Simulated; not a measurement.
# GaAs (honeycomb monolayer): the gap up the ladder of methods

What gap does each level of theory give for GaAs (honeycomb monolayer), and in what time?

Calculated with an electronic-structure code; density functionals, hybrids and G0W0, plane waves, PAW.

## 1. Set-up

The cell holds 2 atoms: 1 Ga and 1 As. Its edges and angles: a = 4.043 Å, b = 4.043 Å, c = 24.400 Å, α = 90.0°, β = 90.0°, γ = 120.0°. Vacuum lies along c.

Structure file:

```cif
data_structure
_symmetry_space_group_name_H-M 'P 1'
_symmetry_Int_Tables_number 1
_cell_length_a 4.0435
_cell_length_b 4.0435
_cell_length_c 24.4000
_cell_angle_alpha 90.000
_cell_angle_beta 90.000
_cell_angle_gamma 120.000
_cell_volume 345.48
loop_
_atom_site_label
_atom_site_type_symbol
_atom_site_fract_x
_atom_site_fract_y
_atom_site_fract_z
_atom_site_occupancy
Ga1 Ga 0.33333 0.66667 0.48807 1
As2 As 0.66667 0.33333 0.51193 1
```

The structure was relaxed with PBE. The runs that relaxed it are not among those shown. The Coulomb interaction is cut off across the vacuum.

The logs state that the PAW files were generated under PBE.

## 2. PBE on the 6×6×1 mesh

Levels along a band path and on the mesh show where this functional puts the band edges.

This step: DFT, PBE, plane waves, PAW; PAW set soft_1.

Input file input.yaml:

```yaml
crystal:
  lattice:
    - [4.0434596899, 0.0, 0.0]
    - [-2.021729845, 3.5017388106, 0.0]
    - [0.0, 0.0, 24.4]
  atoms:
    - { symbol: Ga, position: [0.3333333333, 0.6666666667, 0.4880720305] }
    - { symbol: As, position: [0.6666666667, 0.3333333333, 0.5119279695] }
  periodic: [true, true, false]
kpoints:
  mp_grid: { grid: [6, 6, 1] }
  band_path:
    path:
      - [0, 0, 0]
      - [0.5, 0, 0]
      - [0.3333333333333, 0.3333333333333, 0]
      - [0, 0, 0]
    npoints: 10
hamiltonian:
  xc: pbe
  pseudopotentials: { kind: paw, paw: { folder: soft_1 } }
scf:
  occupations: { method: fermi_dirac, width: 0.02 }
  n_extra_bands: 4
output:
  eigenvalues: true
  write_density: true
  write_potential: true
  elf: true
  volumetric_format: npy
```

Command:

```bash
> dft run input.yaml --threads 4 --pin off --max-ram 17510MiB --backend cpu --events-out ev --progress --plain --runs-dir out
```

Numbers of over 12 decimals in the logs are rounded to 6 here.

The log of the run:

```text
scf.n_extra_bands = 4 over 14 filled bands (N_el = 28.0): the run solves 18 bands
Engine: dft, aarch64-unknown-linux-gnu
Pseudopotentials: kind: paw
Pseudopotential: Ga, paw, valence charge 13, recommended cutoff 420 eV (normal), soft_1/Ga.paw
Pseudopotential: As, paw, valence charge 15, recommended cutoff 420 eV (normal), soft_1/As.paw
Functional definition: PBE
  parameter kappa = 0.804
  parameter beta = 0.066725
  exchange = pbe_x(kappa = kappa, mu = beta*pi^2/3)
  correlation = pbe_c(beta = beta)
Crystal: 2 atoms, lattice volume = 345.483 Å³
Basis set: ecut = 420 eV, 6789 PW (Γ)
Bands: 18, of which v1, the nominal top of the filled ones, is band 14 counted from 1 (13 counted from 0)
Symmetry: 6 space group operations
Space group: P3m1 (ITA 156), of the structure as read, at distance tolerance 7.0e-5 Å
k-points: 7 of 36 (time reversal used)
Non-local potential: Ga, projectors of the file, l = 0: 2, l = 1: 2, l = 2: 3, l = 3: 1
Non-local potential: As, projectors of the file, l = 0: 2, l = 1: 2, l = 2: 3, l = 3: 1
PAW form: soft (Blöchl's): semilocal exchange-correlation on the pseudo side does not see the compensation charge
PAW one-centre angular grid: Ga, 590 points (default); XC on 64 Gauss nodes
PAW one-centre angular grid: As, 590 points (default); XC on 64 Gauss nodes
Initial density: superposition of atomic densities (neutral atoms: chi_scale 0, normalization atom)
Initial wavefunctions: pseudopotential atomic-orbital guess
Functional: x = pbe(κ = 0.804, μ = 0.219515), c = pbe(β = 0.066725)
SCF iter   1: F=—  HF=-8639.341110 eV  |F-HF|=—  |Δ(HF+E_count)|=         —  Δρ=1.44e-2  dr2=1.22e0  ethr=3.10e-3  ⟨swp⟩=9.4  Hψ=839  notcnv=0
preconditioner: auto → Resta (q_TF=auto, 1.795 Å⁻¹)  ε∞=1.4  [insulator: Δε(μ)=1.228 eV  Ē_g=14.256 eV  σ=0.020 eV  W_gap=1.00  n_scr=18 (ndim 8)  ℏωp=8.5 eV  f_vac=0.789  D(μ)=0.00/eV (n_scr^D=0)  ε∞_Penn≈1.4  vacuum switching on, ρ_ref=1.5e-2 e/Å³]
SCF iter   2: F=—  HF=-8639.139821 eV  |F-HF|=—  |Δ(HF+E_count)|=   2.01e-1  Δρ=7.63e-3  dr2=5.01e-1  ethr=3.10e-3  ⟨swp⟩=4.6  Hψ=320  notcnv=0
SCF iter   3: F=—  HF=-8639.068646 eV  |F-HF|=—  |Δ(HF+E_count)|=   7.12e-2  Δρ=4.48e-3  dr2=1.23e-1  ethr=1.79e-3  ⟨swp⟩=4.1  Hψ=392  notcnv=0
SCF iter   4: F=—  HF=-8639.053764 eV  |F-HF|=—  |Δ(HF+E_count)|=   1.49e-2  Δρ=1.99e-3  dr2=1.85e-2  ethr=4.40e-4  ⟨swp⟩=3.4  Hψ=258  notcnv=0
SCF iter   5: F=—  HF=-8639.050138 eV  |F-HF|=—  |Δ(HF+E_count)|=   3.63e-3  Δρ=5.93e-4  dr2=9.76e-4  ethr=6.60e-5  ⟨swp⟩=3.4  Hψ=241  notcnv=0
SCF iter   6: F=—  HF=-8639.050259 eV  |F-HF|=—  |Δ(HF+E_count)|=   1.21e-4  Δρ=1.18e-4  dr2=2.69e-5  ethr=3.49e-6  ⟨swp⟩=3.1  Hψ=282  notcnv=0
SCF iter   7: F=—  HF=-8639.050279 eV  |F-HF|=—  |Δ(HF+E_count)|=   1.91e-5  Δρ=4.70e-5  dr2=4.23e-6  ethr=9.62e-8  ⟨swp⟩=2.0  Hψ=223  notcnv=0
SCF iter   8: F=—  HF=-8639.050282 eV  |F-HF|=—  |Δ(HF+E_count)|=   3.37e-6  Δρ=7.91e-6  dr2=1.62e-7  ethr=1.51e-8  ⟨swp⟩=2.7  Hψ=198  notcnv=0
SCF iter   9: F=-8639.050282 eV  HF=-8639.050282 eV  |F-HF|=1.86e-8  |Δ(HF+E_count)|=   4.51e-8  Δρ=1.98e-6  dr2=1.14e-8  ethr=3.57e-10  ⟨swp⟩=8.6  Hψ=636  notcnv=0
SCF 1 converged in 9 iterations: F = -8639.050282 eV  dr2 = 1.14e-8
[...]
NSCF: frozen V_eff on 31 k-points
WARN: The output density's exchange-correlation potential varies sharply where the density is thin. Do not read a vacuum level from v_tot or v_xc, or from such a field of the output density. On a cell that repeats whose density bears no net charge and no dipole along the vacuum's axis use v_es (v_loc + v_h of the components); under efield.dipole_correction with no amplitude use v_es + v_field, which holds any externa [...]
SCF converged after 9 iterations
Free energy (F): -8639.050282 eV
Harris-Foulkes:  -8639.050282 eV  (|F-HF|=1.86e-8)
Internal energy: -8639.050282 eV  (E = F + TS)
E sigma→0 (E₀):  -8639.050282 eV
Fermi energy:    -4.609995 eV
--- Per-component energies (eV) ---
  E_band       = -668.097660
  E_kinetic    = 207.257155
  E_local      = -30884.700082  (includes V_loc(G=0)·N_el)
  E_nonlocal   = -487.876321
  E_hartree    = 15569.974723
  E_xc         = -132.546274
  E_vxc        = -127.920792  (∫ρ·V_xc dr)
  E_paw        = -4002.442606  (= ΣΔE_a)
  E_vpaw       = -514.800933  (= ΣTr[D̂ρ^β])
  E_aug_tail   = -0.000215  (compensation charges beyond the density's cutoff)
  E_ewald      = 11091.283338
  E_smearing   = -0.000000  (= −TS)
  E_closure    = -0.000000  (closes the sum)
  Σ components = -8639.050282   (vs F -8639.050282, Δ=0.00e0)
--- Band table (eV; the first three rows and the last of 7) ---
  k-point 0: bands = [... 10 lower, -16.2669, -7.6551, -5.2973, -5.2973, -4.0555, -1.7758 (-1.7758°), -0.2220, -0.1556]
  k-point 1: bands = [... 10 lower, -16.0136, -8.1129, -6.6628, -5.7498, -2.6767, -1.5716 (-1.5716°), -0.2182, 0.1213]
  k-point 2: bands = [... 10 lower, -15.3527, -10.0414, -6.4218, -6.2425, -2.9235, -1.9825, 0.2693, 1.1022]
  k-point 6: bands = [... 10 lower, -14.6042, -11.0866, -8.2996, -5.1784, -3.3600, 0.2690, 1.3041, 1.9688]
  ° read free of the cell's end (the report's vacuum.weakly_bound_levels)
```

The job ended after 3.4 s (4 threads of Arm Neoverse V1, shared host; peak memory 0.55 GiB).

The column dr2 measures how far the density is from self-consistency, as an energy; F and HF (Harris–Foulkes) agree once it is small.

Numbers from this step:

* filled bands: 14
* gap: 1.123 eV
* valence top at: K
* conduction bottom at: Γ
* least direct gap: 1.242 eV
* cell height: 24.4 Å
* thickness between outer atoms: 0.5821 Å
* ionisation potential (top face): 5.556 eV
* electron affinity (top face): 4.433 eV

Over mesh and path the gap is 1.123 eV, from k = (0.333, 0.333, 0.000) to k = Γ. The least direct gap found is 1.242 eV, at k = Γ. The program's warnings for this run: xc potential rough in thin density.

## 3. PBE+SOC on the 6×6×1 mesh

This run has two-component orbitals with spin-orbit coupling.

This step: DFT, PBE with spin-orbit coupling, plane waves, PAW; PAW set soft_1.

input.yaml, the sections that differ from step 2:

```yaml
hamiltonian:
  xc: pbe
  pseudopotentials: { kind: paw_fr, paw: { folder: soft_1 } }
scf:
  occupations: { method: fermi_dirac, width: 0.02 }
  n_extra_bands: 8
magnetization:
  noncollinear: true
  spin_orbit: true
output:
  eigenvalues: true
# crystal, kpoints: as in step 2
```

The log of the run:

```text
[...]
non-collinear run that drives no moment, with spin-orbit: no starting moment large enough to seed its density (crystal.atoms[].spin), no starting occupations that ask for one, no magnetisation constraint and no magnetic field, so the semilocal B_xc is pinned to zero
Crystal: 2 atoms, lattice volume = 345.483 Å³
Basis set: ecut = 420 eV, 6789 PW (Γ)
Bands: 36, of which v1, the nominal top of the filled ones, is band 28 counted from 1 (27 counted from 0)
Symmetry: 6 space group operations + 6 with time reversal
[...]
k-points: 7 of 36 (time reversal used)
Projection manifold: j_resolved (fully-relativistic pseudo-atomic orbitals)
[...]
SCF iter   1: F=—  HF=-8639.548376 eV  |F-HF|=—  |Δ(HF+E_count)|=         —  Δρ=1.44e-2  dr2=1.22e0  dr2_m=0.00e0 (ungated)  ethr=3.10e-3  |M|=0.00e0 ∫|m|=0.00e0 μB  |m|>n=0.0e0 m-floor=0.0e0 τ_xc=0.0e0  β_m=0.30  ⟨swp⟩=13.6  Hψ=1755  notcnv=0
[...]
SCF converged after 9 iterations
Magnetization: |M| = 0.0000 μB,  M = (+0.0000, +0.0000, +0.0000) μB
Absolute magnetization: 0.0000 μB (∫|m|)
  site 0: m = (+0.0000, +0.0000, +0.0000) μB, |m| = 0.0000 μB  (R = 0.99 Å)
  site 1: m = (+0.0000, +0.0000, +0.0000) μB, |m| = 0.0000 μB  (R = 0.99 Å)
Free energy (F): -8639.258001 eV
[...]
Internal energy: -8639.258001 eV  (E = F + TS)
E sigma→0 (E₀):  -8639.258001 eV
Fermi energy:    -4.606276 eV
[...]
--- Band table (eV; the first three rows and the last of 7) ---
  k-point 0: bands = [... 24 lower, -5.4087, -5.4087, -5.1917, -5.1917, -4.0529, -4.0529, -1.7742 (-1.7742°), -1.7742 (-1.7742°), ... 4 higher]
  k-point 1: bands = [... 24 lower, -6.7118, -6.6253, -5.7524, -5.7450, -2.7211, -2.6321, -1.5835 (-1.5835°), -1.5589 (-1.5589°), ... 4 higher]
  k-point 2: bands = [... 24 lower, -6.4491, -6.4302, -6.2369, -6.2207, -2.9466, -2.9002, -1.9828, -1.9815, ... 4 higher]
  k-point 6: bands = [... 24 lower, -8.3346, -8.2701, -5.1863, -5.1723, -3.3778, -3.3441, 0.2644, 0.2746, ... 4 higher]
  ° read free of the cell's end (the report's vacuum.weakly_bound_levels)
```

Elapsed: 19 s, on 4 threads; peak memory 1.3 GiB; 75 s of CPU time.

Numbers from this step:

* filled bands: 28
* gap: 1.119 eV
* valence top at: K
* conduction bottom at: Γ
* least direct gap: 1.139 eV
* cell height: 24.4 Å
* thickness between outer atoms: 0.5821 Å
* ionisation potential (top face): 5.549 eV
* electron affinity (top face): 4.430 eV

Over mesh and path the gap is 1.119 eV, from k = (0.333, 0.333, 0.000) to k = Γ. The least direct gap found is 1.139 eV, at k = Γ. PBE+SOC against PBE: 1.119 − 1.123 = −0.004 eV, with the same mesh, set of files (read in its fully relativistic form for the spin-orbit run) and cutoff, and both edges at the same k points.

## 4. HSE06 on the 3×3×1 mesh

HSE06 mixes in a quarter of exact exchange at short range.

This step: DFT, HSE06, plane waves, PAW; PAW set soft_1.

Input file input.yaml:

```yaml
crystal:
  lattice:
    - [4.0434596899, 0.0, 0.0]
    - [-2.021729845, 3.5017388106, 0.0]
    - [0.0, 0.0, 24.4]
  atoms:
    - { symbol: Ga, position: [0.3333333333, 0.6666666667, 0.4880720305] }
    - { symbol: As, position: [0.6666666667, 0.3333333333, 0.5119279695] }
  periodic: [true, true, false]
kpoints:
  mp_grid: { grid: [3, 3, 1] }
  band_path:
    path: [[0.0, 0.0, 0.0], [0.5, 0.0, 0.0], [0.3333333333, 0.3333333333, 0.0]]
    npoints: 1
hamiltonian:
  xc: hse06
  pseudopotentials: { kind: paw, paw: { folder: soft_1 } }
scf:
  occupations: { method: fixed }
  n_extra_bands: 4
  convergence: { dr2_threshold: 1.0e-10 }
output:
  eigenvalues: true
  write_density: true
  write_potential: true
  elf: true
  volumetric_format: npy
```

The log of the run:

```text
[...]
davidson cushion auto → on  (no smearing: the cushion is to keep the highest requested band from converging to the state above it; pin scf.eigensolver.cushion to override)
Crystal: 2 atoms, lattice volume = 345.483 Å³
Basis set: ecut = 420 eV, 6789 PW (Γ)
Bands: 18, of which v1, the nominal top of the filled ones, is band 14 counted from 1 (13 counted from 0)
Symmetry: 6 space group operations
[...]
k-points: 3 of 9 (time reversal used)
[...]
Internal energy: -8640.389100 eV  (E = F + TS)
E sigma→0 (E₀):  -8640.389100 eV
Fermi energy:    -5.506356 eV
[...]
--- Band table (eV) ---
  k-point 0: bands = [... 10 lower, -17.7021, -8.2009, -5.7308, -5.7308, -3.5235, -1.5897, -0.1935, 0.3198]
  k-point 1: bands = [... 10 lower, -16.6817, -10.7625, -6.9309, -6.6537, -2.5273, -1.6288, 0.4203, 1.1866]
  k-point 2: bands = [... 10 lower, -15.8425, -11.9401, -8.9150, -5.5064, -3.0626, 0.5375, 2.0309, 2.2865]
  the weakly bound empty levels are not read free of the cell's end (exact_exchange)
[key lines of the parts left out:]
Free energy (F): -8640.389100 eV
```

It took 22 s on 4 threads; peak memory 0.96 GiB; 76 s of CPU time.

This step gave:

* gap: 1.983 eV
* valence top at: K
* conduction bottom at: Γ
* least direct gap: 2.207 eV
* ionisation potential (top face): 5.966 eV
* electron affinity (top face): 3.983 eV
* exact-exchange fraction: 0.25

Over mesh and listed points the gap is 1.983 eV, from k = (0.333, 0.333, 0.000) to k = Γ. The least direct gap found is 2.207 eV, at k = Γ. HSE06 against PBE: 1.983 − 1.123 = +0.860 eV. The runs also differ in mesh (6×6×1 and 3×3×1), so how much of this comes from the functional alone is not known. The program's warnings for this run: xc potential rough in thin density.

## 5. PBE0 on the 3×3×1 mesh

PBE0 mixes in a quarter of exact exchange at all distances.

This step: DFT, PBE0, plane waves, PAW; PAW set soft_1.

input.yaml, the sections that differ from step 4:

```yaml
hamiltonian:
  xc: pbe0
  pseudopotentials: { kind: paw, paw: { folder: soft_1 } }
scf:
  occupations: { method: fixed }
  n_extra_bands: 4
output:
  eigenvalues: true
# crystal, kpoints: as in step 4
```

The log of the run:

```text
[...]
Crystal: 2 atoms, lattice volume = 345.483 Å³
Basis set: ecut = 420 eV, 6789 PW (Γ)
Bands: 18, of which v1, the nominal top of the filled ones, is band 14 counted from 1 (13 counted from 0)
Symmetry: 6 space group operations
[...]
k-points: 3 of 9 (time reversal used)
[...]
Internal energy: -8640.385493 eV  (E = F + TS)
E sigma→0 (E₀):  -8640.385493 eV
Fermi energy:    -5.860801 eV
[...]
--- Band table (eV) ---
  k-point 0: bands = [... 10 lower, -18.1366, -8.6261, -6.0967, -6.0967, -3.1819, -1.2761, -0.0822, 0.4657]
  k-point 1: bands = [... 10 lower, -17.1133, -11.1765, -7.3077, -7.0337, -2.1790, -1.2790, 0.6832, 1.3460]
  k-point 2: bands = [... 10 lower, -16.2711, -12.3682, -9.3041, -5.8608, -2.7278, 0.8878, 2.4095, 2.6142]
  the weakly bound empty levels are not read free of the cell's end (exact_exchange)
[key lines of the parts left out:]
Free energy (F): -8640.385493 eV
```

Wall time 21 s (4 threads); peak memory 0.97 GiB; 73 s of CPU time.

Numbers from this step:

```
gap                             : 2.679 eV
valence top at                  : K
conduction bottom at            : Γ
least direct gap                : 2.915 eV
ionisation potential (top face) : 6.322 eV
electron affinity (top face)    : 3.643 eV
exact-exchange fraction         : 0.25
```

Over mesh and listed points the gap is 2.679 eV, from k = (0.333, 0.333, 0.000) to k = Γ. The least direct gap found is 2.915 eV, at k = Γ. PBE0 against HSE06: 2.679 − 1.983 = +0.696 eV, with the same mesh, files and cutoff, and both edges at the same k points.

## 6. G0W0@PBE, 6×6×1 mesh, 669 empty bands, screening to 90 eV, PAW set soft_1 files

G0W0 replaces the xc potential by a self-energy built once from the orbitals of the start. Levels are corrected in the window of bands that the input names, at points of the mesh.

This step: G0W0 on PBE, plane waves, PAW; PAW set soft_1.

Input file input.yaml:

```yaml
crystal:
  lattice:
    - [4.0434596899, 0.0, 0.0]
    - [-2.021729845, 3.5017388106, 0.0]
    - [0.0, 0.0, 24.4]
  atoms:
    - { symbol: Ga, position: [0.3333333333, 0.6666666667, 0.4880720305] }
    - { symbol: As, position: [0.6666666667, 0.3333333333, 0.5119279695] }
  periodic: [true, true, false]
kpoints:
  mp_grid: { grid: [6, 6, 1] }
hamiltonian:
  xc: pbe
  pseudopotentials: { kind: paw, paw: { folder: soft_1 } }
scf:
  occupations: { method: fixed }
  convergence: { dr2_threshold: 1.0e-10 }
gw:
  n_empty_bands: 669
  ecut_chi: 90.0
  qp_bands: [v2, c2]
  qp_kpoints: band_edges
  screening: { model: contour_deformation }
```

The log of the run:

```text
[...]
Crystal: 2 atoms, lattice volume = 345.483 Å³
Basis set: ecut = 420 eV, 6789 PW (Γ)
Bands: 18, of which v1, the nominal top of the filled ones, is band 14 counted from 1 (13 counted from 0)
Symmetry: 6 space group operations
[...]
k-points: 7 of 36 (time reversal used)
[...]
1    16     -1.5716    -4.6347    -3.1041    -7.9062  0.6979    -1.4021    -1.4042  root
[...]
6    13     -8.2995   -15.1015     2.5070   -12.0496  0.6143    -8.8852    -8.8444  root
     6    14     -5.1784   -14.1140     1.1870   -12.3656  0.6613    -5.7683    -5.7398  root
     6    15     -3.3599    -6.7682    -3.2794   -10.2643  0.6792    -3.1398    -3.1432  root
     6    16      0.2691    -3.8286    -3.4634    -7.3596  0.6948     0.3370     0.3366  root
[key lines of the parts left out:]
SCF converged after 12 iterations
Free energy (F): -8639.050282 eV
Fermi energy:    -5.178375 eV
```

It took 9.1 min on 4 threads; peak memory 8 GiB; 35 min of CPU time.

This step gave:

| Item | Value |
| --- | --- |
| bands summed | 683 |
| plane waves in the screening matrix | 679 |
| G0W0 gap over the corrected points | 2.132 eV |
| k of the valence top | 0.3333, 0.3333, 0 |
| k of the conduction bottom | 0, 0, 0 |
| starting gap on the mesh | 1.123 eV |
| Z at the valence top | 0.6613 |
| Z at the conduction bottom | 0.6960 |
| least direct G0W0 gap over the corrected points | 2.258 eV |

Over 6 of 7 irreducible mesh points the G0W0 gap is 2.132 eV, from k = (0.333, 0.333, 0.000) to k = Γ. The PBE gap of this run on the mesh is 1.123 eV. The two states that bound the G0W0 gap lie that far apart at the start, so the correction of the gap is 2.132 − 1.123 = +1.009 eV.

(Part 1 of 2 ends here.)

[Paths, hosts, dates, memory and timing lines, banners, echoed tables and standing remarks are left out of the program output.]

[Logs are printed without paths, hosts, clocks, repeated set-up lines and the standing remarks that a program may print on its own settings, such as how far it seeks lower states.]

[Runs of the session that timed out or met a known fault of the program may be left out.]

[Cells called generated may have been cut or substituted from an entry of the Crystallography Open Database or the Materials Project.]

[Hosts, paths, dates, database ids (printed as entryN), source tags and the programs' standing remarks are cut or masked in the printed files.]
